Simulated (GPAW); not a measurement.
Computed results, one entry a study. Some values are withheld and marked by numbers in brackets.

### 1T-FeClI monolayer in an electric field

The cell holds 3 atoms: 1 I, 1 Fe and 1 Cl. Its edges and angles: a = 3.818 Å, b = 3.818 Å, c = 20.976 Å, α = 90.0°, β = 90.0°, γ = 120.0°. Vacuum lies along c.

- method: GPAW, PAW setups; slab in vacuum (and 2 further levels or steps)
- program: GPAW 26.7.0
- settings of one run: mode pw, cutoff 400 eV, PBE, k mesh (9, 9), fermi-dirac smearing, smearing width 0.05 eV, nbands 160, dipole on, probe 6.8 Å, vac 9 Å, collinear spin, starting moments 0 4 0 μB
- cost: 9 runs, 24 min in all on 1 thread of Intel Xeon Platinum 8488C (Sapphire Rapids), shared host (the runs of this entry)
- notes: The relaxation of atoms and cell ran in a fully periodic cell without the dipole layer, so the atoms of this polar layer felt a small spurious field. One magnetic start was tried; another order may lie lower. The layer’s cell and atoms come from the relaxation; spin-orbit coupling and temperature are left out.
- work function, upper and lower face: 5.393 and 4.815 eV
- dipole along the normal: -0.0403 e Å
- induced dipole per field: [1]
- out-of-plane polarisability per area, α/(ε0 A): 4.71 Å

Fill in the bracketed values.

[1] induced dipole per field (1T-FeClI monolayer): 0.329 e Å per V/Å. The field induces 0.329 e Å per V/Å, a polarisable thickness α/(ε0 A) of 4.71 Å beside 2.98 Å between the outermost nuclei. A perfect conductor would give the distance between its two image planes; a dielectric of thickness t gives t(1 - 1/ε).

[Hosts, paths, dates, database ids (printed as entryN), source tags and the programs' standing remarks are cut or masked in the printed files.]
